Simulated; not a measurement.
The system is Mo/1 ML Fe on Mo(001), 2 substrate layers.

The cell holds 4 atoms: 3 Mo and 1 Fe. Cell: a = 3.147 Å, b = 3.147 Å, c = 18.350 Å, α = 90.0°, β = 90.0°, γ = 90.0°. pseudomorphic film on a typed substrate lattice, hard-sphere layer spacings, unrelaxed, 14 A of vacuum. Vacuum lies along c.

```xyz
4
Lattice="3.1468 0.0000 0.0000 0.0000 3.1468 0.0000 0.0000 0.0000 18.3496" Properties=species:S:1:pos:R:3
Mo    0.0000    0.0000    7.0000
Mo    1.5734    1.5734    8.5734
Fe    0.0000    0.0000    9.9615
Mo    1.5734    1.5734   11.3496
```

Level of theory: PBE; plane-wave spin-polarised DFT, collinear, PAW, self-consistent single point; PAW set soft_1. Settings: cutoff 420 eV, 12×12×1 k-mesh, Fermi-Dirac occupations, smearing width 0.05 eV, search for lower states off, initial order ferro +, supercell matrix ([1, 0, 0], [0, 1, 0], [0, 0, 1]), start orbitals atoms, PAW set soft 1, starting moments 0 0 2.8 0 μB. The run is spin-polarised. Functional: PBE. The program's own search for lower states was off in the run that this rests on.

Q: Predict the site moment.

The site moments add up to 1.63 μB, near the cell's 1.43 μB; the space between the atoms is polarised against them. Of the site moment by atom, the largest in size is 2.01 μB, on Fe3.

Site moment by atom:

```tsv
atom	site moment (μB)
Mo1	-0.23
Mo2	0.05
Fe3	2.01
Mo4	-0.20
```

[Logs and program files are shortened in this print: banners, set-up blocks, solver, clock and traceback lines can be left out without a mark of their own.]

Cost of the run (SCF, PBE, spin-polarised, FeMo3, 4 atoms, k-mesh 12×12×1, cutoff 420 eV): 19 s of wall time on 4 threads of Arm Neoverse V1, shared host.

[Logs are printed without paths, hosts, clocks, repeated set-up lines and the standing remarks that a program may print on its own settings, such as how far it seeks lower states.]

[Hosts, paths, dates, database ids (printed as entryN), source tags and the programs' standing remarks are cut or masked in the printed files.]

[Where a cell is said to come from a database of computed structures, the database is the Materials Project.]
